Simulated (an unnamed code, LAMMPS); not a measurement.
# Hybrid functionals on amorphous 64SiO2-25Y2O3-11Al2O3 (mol %) (164 atoms), part 2 of 3

What does exact exchange change in amorphous 64SiO2-25Y2O3-11Al2O3 (mol %) (164 atoms)?

unnamed code; Kohn-Sham DFT, PBE, PAW (set soft_2), plane waves.

The cell: 28 Si, 22 Y, 10 Al and 104 O. The quench rate of 300 K/ps is orders of magnitude faster than experiment. The starting topology of bonds comes from the classical model. The Brillouin zone is sampled at Γ only, in a cell whose shortest periodic width is 13 Å.

So far. Step 3 (Plane-wave single point): The r.m.s. force component of 0.75 eV/Å and the pressure of 0.38 GPa set the scale for the differences below.

### 4. Functional HSE06

HSE06 mixes in a quarter of exact exchange at short range, which counters self-interaction, at a higher cost.

This step: Kohn-Sham DFT, HSE06, PAW (set soft_2), plane waves (unnamed code).

File input.yaml:

```yaml
crystal:
  lattice:
    - [13.2503, 0.0, 0.0]
    - [0.0, 13.2503, 0.0]
    - [0.0, 0.0, 13.2503]
  atoms:
    [... the 164 atom lines of step 3 ...]
kpoints:
  mp_grid: { grid: [1, 1, 1] }
hamiltonian:
  xc: hse06
scf:
  occupations: { method: fixed }
output:
  forces: true
  stress: true
  populations: true
  dos:
    method: { smearing: { sigma: 0.08 } }
    de: 0.1
    projected: { site_lists: { Al: [Al], O: [O], Si: [Si], "Y": ["Y"] } }
  eigenvalues: true
```

Started as:

```console
dft run input.yaml --threads 4 --pin off --max-ram 15872MiB --backend cpu --events-out ev --progress --plain --runs-dir out
```

Output:

```text
Warning: output.stress: scf.convergence.dr2_threshold = 1e-7 eV (the SCF's general default) is looser than the 1.6e-9 eV advised for a printed stress (1e-10 eV for each atom of the cell: 164, of which 16 are counted). What an SCF threshold leaves in a stress goes as its square root, and in the free energy as the threshold itself, and one threshold admits the most on a small cell: [...]
Warning: output.stress: scf.exx.energy_threshold = 1e-6 eV is looser than the 1.6e-7 eV advised for a stress under a hybrid functional (1e-8 eV for each atom of the cell: 164, of which 16 are counted). Every SCF of the exchange loop can meet its threshold on dr2 while the loop round them stops early: [...]
[...]
davidson cushion auto → on  (no smearing: the cushion is to keep the highest requested band from converging to the state above it; pin scf.eigensolver.cushion to override)
Crystal: 164 atoms, lattice volume = 2326.361 Å³
Basis set: ecut = 420 eV, 45553 PW (Γ), exchange–correlation on 180×180×180 points (8 copies of the dense FFT grid, shifted against one another)
Bands: 668, of which v1, the nominal top of the filled ones, is band 504 counted from 1 (503 counted from 0)
Symmetry: 1 space group operations
[...]
k-points: 1
[...]
SCF iter   1: F=—  HF=-167088.216620 eV  |F-HF|=—  |Δ(HF+E_count)|=         —  Δρ=2.66e-3  dr2=1.92e-1  ethr=1.77e-3  ⟨swp⟩=10.0  Hψ=3443  notcnv=0
[...]
SCF iter   4: F=—  HF=-167088.252110 eV  |F-HF|=—  |Δ(HF+E_count)|=   7.70e-3  Δρ=4.36e-4  dr2=3.42e-3  ethr=8.45e-7  ⟨swp⟩=4.0  Hψ=1848  notcnv=0
SCF iter   5: F=-167088.253087 eV  HF=-167088.252945 eV  |F-HF|=1.42e-4  |Δ(HF+E_count)|=   8.35e-4  Δρ=1.28e-4  dr2=2.44e-4  ethr=3.40e-7  ⟨swp⟩=4.0  Hψ=1741  notcnv=0
SCF 1 stopped early in 5 iterations: F = -167088.253087 eV  dr2 = 2.44e-4
[...]
Exchange kernel: α = 0.2500, screened, ω = 0.2079 Å⁻¹, Wigner–Seitz truncation, v(0) = 1006.0242 eV·Å³, q-mesh 1×1×1, nearest image of the exchange supercell L = 13.25 Å, pair-density grid 64×64×64, without the augmentation charges, whose exchange is taken in its separable form (sized by the pseudopotential files, [...]
Frozen-core exchange: fock
SCF iter   1: F=—  HF=-167151.454288 eV  |F-HF|=—  |Δ(HF+E_count)|=         —  Δρ=7.87e-3  dr2=1.99e0  ethr=2.42e-7  ⟨swp⟩=11.0  Hψ=4178  notcnv=0
[...]
SCF iter   7: F=—  HF=-167151.136192 eV  |F-HF|=—  |Δ(HF+E_count)|=   2.50e-3  Δρ=1.00e-4  dr2=2.61e-4  ethr=1.81e-7  ⟨swp⟩=4.0  Hψ=2178  notcnv=0
SCF iter   8: F=-167151.136108 eV  HF=-167151.136128 eV  |F-HF|=2.04e-5  |Δ(HF+E_count)|=   6.40e-5  Δρ=3.47e-5  dr2=5.24e-5  ethr=2.27e-8  ⟨swp⟩=4.0  Hψ=1753  notcnv=0
SCF 2 stopped early in 8 iterations: F = -167151.136108 eV  dr2 = 5.24e-5
  Residual-converged pass: ⟨swp⟩=4.0  Hψ=2025  notcnv=0  max |occ|·‖R‖ = 5.4e-6 eV (tolerance 6.7e-6 eV)  dr2=5.28e-5  dr2_onsite=1.33e-6  max |Δocc| = 0.0e0
[...]
hybrid outer 1: dexx = +4.153e-1 eV, tail = 4.00e-4 eV
[...]
Frozen-core exchange: fock
SCF iter   1: F=—  HF=-167151.132584 eV  |F-HF|=—  |Δ(HF+E_count)|=         —  Δρ=7.41e-5  dr2=9.79e-5  ethr=1.99e-7  ⟨swp⟩=6.0  Hψ=1794  notcnv=0
[...]
SCF iter   5: F=—  HF=-167151.132562 eV  |F-HF|=—  |Δ(HF+E_count)|=   1.35e-7  Δρ=1.96e-6  dr2=6.94e-8  ethr=7.27e-12 (applied; sched 3.93e-12)  ⟨swp⟩=12.0  Hψ=2158  notcnv=0
SCF iter   6: F=-167151.132562 eV  HF=-167151.132562 eV  |F-HF|=1.10e-8  |Δ(HF+E_count)|=   1.28e-8  Δρ=7.40e-7  dr2=1.20e-8  ethr=7.18e-12 (applied; sched 3.93e-12)  ⟨swp⟩=4.0  Hψ=1646  notcnv=0
SCF 3 converged in 6 iterations: F = -167151.132562 eV  dr2 = 1.20e-8
[...]
hybrid outer 2: dexx = +5.139e-6 eV, tail = 6.77e-8 eV, Δε = 2.29e-3 eV (about 3.36e-5 eV left of the loop's levels), ΔF = 9.35e-3 eV/Å (tail 5.29e-4)
hybrid SCF converged: 2 outer / 14 inner (+5 warm-up), last move |dexx| = 5.14e-6 eV, tail = 6.77e-8 eV
Stability not checked: this state was not tested for a lower state beside it, because the functional holds exact exchange (a hybrid, or Hartree-Fock), whose exchange loop this test does not read (fock_operator; see scf.lower_state_search)
Free energy (F): -167151.132562 eV
Frozen-core exchange: fock
[...]
Internal energy: -167151.132562 eV  (E = F + TS)
E sigma→0 (E₀):  -167151.132562 eV
Fermi energy:    4.392929 eV
[...]
Σ components = -167151.132562   (vs F -167151.132562, Δ=0.00e0)
--- Forces (eV/Å), atoms counted from 1 ---
  atom   1  Si    -0.10570152     2.39661093     0.39445266
  atom   2  Si     0.66579575     1.27586227     0.62424004
  atom   3  Si     1.92821442     1.39168732    -0.34808932
  atom   4  Si     0.78205719    -1.14724144     1.27398287
[...]
atom 164  O      0.22778502     0.25389809     0.41956712
  max |Σ_I F_I| component: 1.31e-4 eV/Å
--- Stress (GPa, compression-positive) ---
       -3.522576      -0.570952       0.924409
       -0.570952      -5.215484      -0.487572
        0.924408      -0.487570      -2.802071
  P = ⅓ Tr σ = -3.8467 GPa (-38.467 kbar)
--- Band table (eV) ---
[...]
--- Löwdin populations: 164 sites ---
  site symbol       q [e]
     0     Si      2.1987
     1     Si      2.2585
     2     Si      2.1838
[...]
163      O      6.8881
  spilling = 0.009150 (of n_electrons = 1008.000000)
```

Wall time 32 min (4 threads of Arm Neoverse V1, shared host); peak memory 11 GiB.

The program notes that the exchange threshold is loose for the stress and the SCF threshold is loose for the stress.

Forces differ from the reference by 175 meV/Å r.m.s., 23 % of their size; the pressure by -4.2 GPa and the gap by +1.5 eV. It took 32 min and 19 cycles; the reference's time can't be set against it, since the two runs asked for unlike analyses.

The run gave:

- free energy: -167151.1326 eV
- free energy per atom: -1019.2142 eV/atom
- SCF cycles: 19
- pressure: -3.847 GPa
- r.m.s. force component: 0.6706 eV/Å
- longest force: 2.435 eV/Å
- Fermi energy: 4.393 eV
- gap (highest filled to lowest empty level): 4.267 eV
- spilling of the projection: 0.00915

Length of the force by element and coordination:

| element | coordination | atoms | mean length of the force (eV/Å) | spread | least | most |
| --- | --- | --- | --- | --- | --- | --- |
| Al | all | 10 | 0.961 | 0.328 | 0.485 | 1.49 |
| O | all | 104 | 0.948 | 0.431 | 0.170 | 2.21 |
| O | 2 | 35 | 0.963 | 0.466 | 0.170 | 2.21 |
| O | 3 | 64 | 0.934 | 0.412 | 0.219 | 1.97 |
| O | 4 | 5 | 1.02 | 0.399 | 0.575 | 1.50 |
| Si | all | 28 | 1.48 | 0.500 | 0.510 | 2.43 |
| Y | all | 22 | 1.05 | 0.488 | 0.336 | 2.43 |
| Y | 5 | 7 | 0.861 | 0.282 | 0.418 | 1.35 |
| Y | 6 | 11 | 1.25 | 0.519 | 0.632 | 2.43 |
| Y | 7 | 3 | 0.957 | 0.491 | 0.336 | 1.54 |
| Y | 8 | 1 | 0.523 | 0 | 0.523 | 0.523 |

Löwdin charges by element and coordination (they lack the spilled electrons, 0.056 e an atom on average):

| element | coordination | atoms | mean charge (e) | spread | least | most |
| --- | --- | --- | --- | --- | --- | --- |
| Al | all | 10 | 1.35 | 0.0338 | 1.29 | 1.42 |
| O | all | 104 | -0.830 | 0.0269 | -0.913 | -0.760 |
| O | 2 | 35 | -0.843 | 0.0256 | -0.913 | -0.804 |
| O | 3 | 64 | -0.824 | 0.0254 | -0.883 | -0.760 |
| O | 4 | 5 | -0.817 | 0.0191 | -0.85 | -0.791 |
| Si | all | 28 | 1.77 | 0.0359 | 1.69 | 1.85 |
| Y | all | 22 | 1.47 | 0.0387 | 1.38 | 1.52 |
| Y | 5 | 7 | 1.46 | 0.0263 | 1.42 | 1.49 |
| Y | 6 | 11 | 1.47 | 0.0448 | 1.38 | 1.52 |
| Y | 7 | 3 | 1.49 | 0.0152 | 1.48 | 1.52 |
| Y | 8 | 1 | 1.42 | 0 | 1.42 | 1.42 |

States in the cell by windows of 1 eV, zero at the Fermi level; the larger projections on atomic orbitals stand beside the total:

| from (eV) | to (eV) | total | O p | Y d | O s |
| --- | --- | --- | --- | --- | --- |
| -18 | -17 | 24.5 | 0.2 | 1.1 | 18.5 |
| -17 | -16 | 2.2 | 0.0 | 0.1 | 1.8 |
| -16 | -11 | 0.0 | 0.0 | 0.0 | 0.0 |
| -11 | -10 | 7.8 | 5.3 | 0.0 | 0.4 |
| -10 | -9 | 12.2 | 8.3 | 0.1 | 0.7 |
| -9 | -8 | 18.0 | 12.7 | 0.2 | 0.9 |
| -8 | -7 | 22.4 | 16.5 | 0.4 | 0.8 |
| -7 | -6 | 45.4 | 34.3 | 1.3 | 1.3 |
| -6 | -5 | 65.4 | 51.3 | 2.7 | 2.0 |
| -5 | -4 | 95.5 | 80.0 | 4.3 | 1.9 |
| -4 | -3 | 116.4 | 102.4 | 6.2 | 1.1 |
| -3 | -2 | 117.0 | 106.6 | 4.7 | 0.8 |
| -2 | -1 | 96.6 | 90.5 | 2.5 | 0.4 |
| -1 | 0 | 26.4 | 24.9 | 0.5 | 0.1 |
| 0 | 1 | 1.1 | 1.0 | 0.0 | 0.0 |
| 1 | 4 | 0.0 | 0.0 | 0.0 | 0.0 |
| 4 | 5 | 6.7 | 0.4 | 3.7 | 0.4 |

The curve was stored every 0.10 eV, coarse against its broadening of 0.08 eV, so these counts are rough.

With fixed occupations the program's Fermi level is the highest filled level; weight inside the gap is the broadening of levels at its edges.

Between -26 and -18 eV lie 313 more states.

The stored curve holds about 964 of the 1008 electrons; the rest, give or take the few that broadening carries across the Fermi level, lie in deeper levels below its range.

The levels nearest the highest filled one (over half full), pooled over k-points and spins:

| level less the highest filled one (eV) | occupation |
| --- | --- |
| -0.541 | 2 |
| -0.457 | 2 |
| -0.422 | 2 |
| -0.231 | 2 |
| -0.12 | 2 |
| 0 | 2 |
| 4.27 | 0 |
| 4.72 | 0 |
| 4.92 | 0 |
| 5.02 | 0 |
| 5.08 | 0 |
| 5.20 | 0 |

### 5. Functional r2SCAN (500 eV)

The meta-GGA r2SCAN uses the kinetic energy density as well as the density and its gradient. Besides, the cutoff goes from 420 to 500 eV.

This step: Kohn-Sham DFT, r2SCAN, PAW (set soft_2), plane waves (unnamed code).

input.yaml: that of step 4 with these lines changed.

```diff
@@ -10,3 +10,3 @@
 hamiltonian:
-  xc: hse06
+  xc: r2scan
 scf:
```

Output:

```text
[...]
Crystal: 164 atoms, lattice volume = 2326.361 Å³
Basis set: ecut = 500 eV, 58893 PW (Γ), exchange–correlation on 400×400×400 points (64 copies of the dense FFT grid, shifted against one another)
Bands: 668, of which v1, the nominal top of the filled ones, is band 504 counted from 1 (503 counted from 0)
Symmetry: 1 space group operations
[...]
k-points: 1
[...]
SCF iter   1: F=—  HF=-167596.278174 eV  |F-HF|=—  |Δ(HF+E_count)|=         —  Δρ=8.74e-3  dr2=2.11e0  dr2_τ=1.12e1  ethr=1.77e-3  ⟨swp⟩=6.0  Hψ=2724  notcnv=0  defer=162
[...]
SCF iter   9: F=—  HF=-167600.333186 eV  |F-HF|=—  |Δ(HF+E_count)|=   1.69e-7  Δρ=4.95e-6  dr2=5.96e-7  dr2_τ=6.33e-8  ethr=5.62e-10  ⟨swp⟩=2.0  Hψ=893  notcnv=0  defer=160
SCF iter  10: F=-167600.333187 eV  HF=-167600.333187 eV  |F-HF|=5.38e-8  |Δ(HF+E_count)|=   1.49e-7  Δρ=1.87e-6  dr2=8.89e-8  dr2_τ=8.63e-9  ethr=9.92e-12  ⟨swp⟩=15.0  Hψ=4129  notcnv=0
SCF 1 converged in 10 iterations: F = -167600.333187 eV  dr2 = 8.89e-8
[...]
SCF converged after 10 iterations
Free energy (F): -167600.333187 eV
[...]
Internal energy: -167600.333187 eV  (E = F + TS)
E sigma→0 (E₀):  -167600.333187 eV
Fermi energy:    5.154859 eV
[...]
Σ components = -167600.333187   (vs F -167600.333187, Δ=0.00e0)
--- Forces (eV/Å), atoms counted from 1 ---
  atom   1  Si    -0.07543216     2.37584290     0.30733505
  atom   2  Si     0.72213238     1.25093277     0.54737672
  atom   3  Si     1.82898345     1.38571501    -0.31947783
  atom   4  Si     0.77047301    -1.14328668     1.26904326
[...]
atom 164  O      0.22785127     0.26415695     0.43311310
  max |Σ_I F_I| component: 1.80e-4 eV/Å
--- Stress (GPa, compression-positive) ---
       -3.265464      -0.573109       0.901207
       -0.573095      -4.949973      -0.537437
        0.901192      -0.537429      -2.445304
  P = ⅓ Tr σ = -3.5536 GPa (-35.536 kbar)
--- Band table (eV) ---
[...]
--- Löwdin populations: 164 sites ---
  site symbol       q [e]
     0     Si      2.1938
     1     Si      2.2490
     2     Si      2.1792
[...]
163      O      6.8861
  spilling = 0.008908 (of n_electrons = 1008.000000)
```

Run time: 3.1 min. Hardware: 4 threads; peak memory 7.4 GiB; 12 min of CPU time.

Forces differ from the reference by 154 meV/Å r.m.s., 21 % of their size; the pressure by -3.9 GPa and the gap by +0.44 eV. It took 3.1 min and 10 cycles; the reference's time can't be set against it, since the two runs asked for unlike analyses.

### 6. Functional LDA

LDA has no gradient correction and tends to overbind.

This step: Kohn-Sham DFT, LDA, PAW (set soft_2), plane waves (unnamed code).

input.yaml: that of step 5 with these lines changed.

```diff
@@ -10,3 +10,3 @@
 hamiltonian:
-  xc: r2scan
+  xc: lda
 scf:
```

Output:

```text
[...]
Crystal: 164 atoms, lattice volume = 2326.361 Å³
Basis set: ecut = 420 eV, 45553 PW (Γ)
Bands: 668, of which v1, the nominal top of the filled ones, is band 504 counted from 1 (503 counted from 0)
Symmetry: 1 space group operations
[...]
k-points: 1
[...]
SCF iter   1: F=—  HF=-162554.353178 eV  |F-HF|=—  |Δ(HF+E_count)|=         —  Δρ=1.42e-2  dr2=4.48e0  ethr=1.77e-3  ⟨swp⟩=6.0  Hψ=2689  notcnv=0  defer=162
[...]
SCF iter  10: F=—  HF=-162553.113556 eV  |F-HF|=—  |Δ(HF+E_count)|=   3.38e-7  Δρ=3.42e-6  dr2=2.70e-7  ethr=9.93e-11  ⟨swp⟩=2.0  Hψ=858  notcnv=0  defer=161
SCF iter  11: F=-162553.113556 eV  HF=-162553.113556 eV  |F-HF|=3.09e-8  |Δ(HF+E_count)|=   1.92e-8  Δρ=1.87e-6  dr2=7.93e-8  ethr=9.92e-12  ⟨swp⟩=16.0  Hψ=4136  notcnv=0
SCF 1 converged in 11 iterations: F = -162553.113556 eV  dr2 = 7.93e-8
[...]
SCF converged after 11 iterations
Free energy (F): -162553.113556 eV
[...]
Internal energy: -162553.113556 eV  (E = F + TS)
E sigma→0 (E₀):  -162553.113556 eV
Fermi energy:    5.126785 eV
[...]
Σ components = -162553.113556   (vs F -162553.113556, Δ=0.00e0)
--- Forces (eV/Å), atoms counted from 1 ---
  atom   1  Si    -0.07078957     2.34165485     0.23981965
  atom   2  Si     0.63689533     1.27338784     0.50225470
  atom   3  Si     1.73760994     1.37811164    -0.29058793
  atom   4  Si     0.69599674    -1.11705942     1.16673411
[...]
atom 164  O      0.18424957     0.22739425     0.34601714
  max |Σ_I F_I| component: 1.53e-4 eV/Å
--- Stress (GPa, compression-positive) ---
       -6.602601      -0.616768       0.819813
       -0.616768      -8.075089      -0.423160
        0.819813      -0.423160      -5.900721
  P = ⅓ Tr σ = -6.8595 GPa (-68.595 kbar)
--- Band table (eV) ---
[...]
--- Löwdin populations: 164 sites ---
  site symbol       q [e]
     0     Si      2.3048
     1     Si      2.3558
     2     Si      2.2909
[...]
163      O      6.8252
  spilling = 0.009018 (of n_electrons = 1008.000000)
```

It took 97 s on 4 threads; peak memory 3.7 GiB; 6.4 min of CPU time.

Forces differ from the reference by 147 meV/Å r.m.s., 20 % of their size; the pressure by -7.2 GPa and the gap by -0.18 eV.

### 7. Functional PBEsol

PBEsol restores the gradient expansion of exchange for slowly varying densities and usually gives shorter bonds in solids than PBE.

This step: Kohn-Sham DFT, PBEsol, PAW (set soft_2), plane waves (unnamed code).

input.yaml: that of step 6 with these lines changed.

```diff
@@ -10,3 +10,3 @@
 hamiltonian:
-  xc: lda
+  xc: pbesol
 scf:
```

Output:

```text
[...]
Crystal: 164 atoms, lattice volume = 2326.361 Å³
Basis set: ecut = 420 eV, 45553 PW (Γ), exchange–correlation on 180×180×180 points (8 copies of the dense FFT grid, shifted against one another)
Bands: 668, of which v1, the nominal top of the filled ones, is band 504 counted from 1 (503 counted from 0)
Symmetry: 1 space group operations
[...]
k-points: 1
[...]
SCF iter   1: F=—  HF=-164694.241149 eV  |F-HF|=—  |Δ(HF+E_count)|=         —  Δρ=1.24e-2  dr2=2.98e0  ethr=1.77e-3  ⟨swp⟩=6.0  Hψ=2722  notcnv=0  defer=162
[...]
SCF iter  10: F=—  HF=-164693.435500 eV  |F-HF|=—  |Δ(HF+E_count)|=   9.45e-7  Δρ=3.55e-6  dr2=2.78e-7  ethr=7.67e-11  ⟨swp⟩=2.0  Hψ=987  notcnv=0  defer=161
SCF iter  11: F=-164693.435501 eV  HF=-164693.435501 eV  |F-HF|=2.25e-8  |Δ(HF+E_count)|=   8.48e-8  Δρ=1.63e-6  dr2=6.34e-8  ethr=9.92e-12  ⟨swp⟩=16.0  Hψ=4263  notcnv=0
SCF 1 converged in 11 iterations: F = -164693.435501 eV  dr2 = 6.34e-8
[...]
SCF converged after 11 iterations
Free energy (F): -164693.435501 eV
[...]
Internal energy: -164693.435501 eV  (E = F + TS)
E sigma→0 (E₀):  -164693.435501 eV
Fermi energy:    5.395738 eV
[...]
Σ components = -164693.435501   (vs F -164693.435501, Δ=0.00e0)
--- Forces (eV/Å), atoms counted from 1 ---
  atom   1  Si    -0.05808435     2.39876546     0.24060403
  atom   2  Si     0.58578974     1.33542996     0.49143237
  atom   3  Si     1.74934825     1.43378453    -0.26444452
  atom   4  Si     0.68896323    -1.13786931     1.14570893
[...]
atom 164  O      0.28312956     0.33100108     0.42569609
  max |Σ_I F_I| component: 1.02e-4 eV/Å
--- Stress (GPa, compression-positive) ---
       -2.711688      -0.580028       0.758725
       -0.580028      -4.148096      -0.428342
        0.758724      -0.428341      -1.851678
  P = ⅓ Tr σ = -2.9038 GPa (-29.038 kbar)
--- Band table (eV) ---
[...]
--- Löwdin populations: 164 sites ---
  site symbol       q [e]
     0     Si      2.2866
     1     Si      2.3427
     2     Si      2.2725
[...]
163      O      6.8372
  spilling = 0.008986 (of n_electrons = 1008.000000)
```

Run time: 1.7 min. Hardware: 4 threads; peak memory 3.9 GiB; 6.7 min of CPU time.

Forces differ from the reference by 52 meV/Å r.m.s., 6.9 % of their size; the pressure by -3.3 GPa and the gap by -0.053 eV.

[end of part 2 of 3]

[Logs are printed without paths, hosts, clocks, repeated set-up lines and the standing remarks that a program may print on its own settings, such as how far it seeks lower states.]

[Hosts, paths, dates, database ids (printed as entryN), source tags and the programs' standing remarks are cut or masked in the printed files.]
